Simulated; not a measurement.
Computed results, one entry a study.

```xyz
5
Lattice="4.323 0.000 0.000 -2.162 3.744 0.000 0.000 0.000 5.900" Properties=species:S:1:pos:R:3 pbc="T T T" subject="Lattice dynamics of CdH2Se2 (built on the sites of a database entry of CdH2O2)" method="DFT PBEsol, scalar-relativistic, plane waves, PAW" program="unnamed code" settings_of_one_run="cutoff 420 eV, 6×6×4 k-mesh, 3×3×2 q-mesh, fixed occupations" cost="5 runs, 3.3 min in all on 8 threads of AMD EPYC 9R45, shared host (the runs of this entry)" notes="The structure was built from a prototype and need not be the compound’s stable phase. The program’s warnings: phonon interpolation lacks quadrupole term and vibrations at or below zero. The program warns that the interpolation holds no quadrupole term, so branches close to Γ can be off in this crystal. The starting cell was built on a prototype and not taken from a measurement, so the phase need not exist. With the field response the log warns that the k mesh is coarse for the force constants too, so the frequencies may not be converged. These are harmonic frequencies at zero temperature: anharmonic shifts, linewidths and thermal expansion are left out." space_group_after_relaxation_within_0p01_a="P-3m1" volume_per_atom="19.1 Å³" gap_on_the_k_mesh="0.922 eV" highest_optical_mode_at_the_zone_centre_no_lo_to_term="2241 cm⁻¹" top_of_the_zone_centre_spectrum_with_the_field="2241 cm⁻¹" lowest_optical_zone_centre_mode="45.6 cm⁻¹" mean_high_frequency_dielectric_constant="6.26" mean_static_dielectric_constant="28.8" largest_born_charge_third_of_the_trace="2.58 e" lowest_mode_on_the_q_mesh_acoustic_modes_at_gamma_apart="-129 cm⁻¹" highest_frequency_on_the_path_or_at_a_solved_wavevector="2250 cm⁻¹" imaginary_modes_on_the_3x3x2_q_mesh="yes"
Cd    0.000    0.000    0.000
H     2.162    1.248    3.127
H     0.000    2.496    2.773
Se    2.162    1.248    4.616
Se    0.000    2.496    1.284
```

[Logs are printed without paths, hosts, clocks, repeated set-up lines and the standing remarks that a program may print on its own settings, such as how far it seeks lower states.]

[Hosts, paths, dates, database ids (printed as entryN), source tags and the programs' standing remarks are cut or masked in the printed files.]
